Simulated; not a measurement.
# 1T-BiSI 3 layers, AA: gap against applied field, fitted and tested on a withheld row

System: 1T-BiSI 3 layers, AA, 3 I, 3 Bi and 3 S in the cell. Cell as run: a = 4.132, b = 4.132, c = 34.555 Å, angles 90.0, 90.0, 120.0°, 9 atoms. From the study “3-layer 1T-BiSI (AA) in a perpendicular field”.

Method: plane-wave DFT, PBE-D3(BJ), built-in PAW; response to a field along the normal, atoms held. The program's warnings: xc potential rough in thin density. Semilocal functionals give gaps that are too small, and excitons are not included. The field series itself is without spin-orbit coupling.

The smaller of the gaps on the path and on the k-mesh, counted as 0 under 0.03 eV.

Results; the value marked ? is withheld:

```tsv
applied field (V/Å)	gap (eV)
-0.2	1.740
-0.1	1.546
0	1.347
0.1	1.146
0.2	?
0.35	0.646
```

What gap should the row at applied field = 0.2 V/Å hold? Fit a suitable law to the other rows.

**Law.** A field shifts band edges to first order where they sit on different layers and to second order through mixing, so the gap is fitted as a parabola in the field. In symbols, E_g = c0 + c1 F + c2 F², with gap in eV.

**Fit.** Least squares on 5 rows gives c0 = 1.34645, c1 = -1.98366 and c2 = -0.05303.

```tsv
applied field (V/Å)	computed	fit	computed − fit
-0.2	1.740	1.7411	-0.0011
-0.1	1.546	1.5443	0.0017
0	1.347	1.3464	0.0006
0.1	1.146	1.1476	-0.0016
0.35	0.646	0.6457	0.0003
```

The linear term is -1.98 eV per V/Å and the quadratic one -0.053 eV per (V/Å)².

**Prediction.** At applied field = 0.2 V/Å the law predicts 0.9476 eV. The computed value is 0.946 eV, 0.0016 below the prediction (0.2 % of it). The row lies between fitted rows, so this is an interpolation. The miss is 1.4 times the rms residual of the fit, 0.0012.

Measured cost of this study's runs, whether or not they are used above (PBE-D3(BJ), BiSI, 9 atoms, k-mesh 12×12×1, cutoff 420 eV), all on 4 threads of Arm Neoverse V1, shared host:

| run | runs | wall time |
| --- | --- | --- |
| SCF, bands and DOS | 2 | 67 to 75 s each |
| SCF and bands | 4 | 57 to 62 s each |

[Logs are printed without paths, hosts, clocks, repeated set-up lines and the standing remarks that a program may print on its own settings, such as how far it seeks lower states.]

[Hosts, paths, dates, database ids (printed as entryN), source tags and the programs' standing remarks are cut or masked in the printed files.]

[Maps of the electrostatic potential energy from the program leave out the sawtooth potential of an applied field or a dipole correction, so their vacuum need not be flat; planar profiles and work functions include it.]
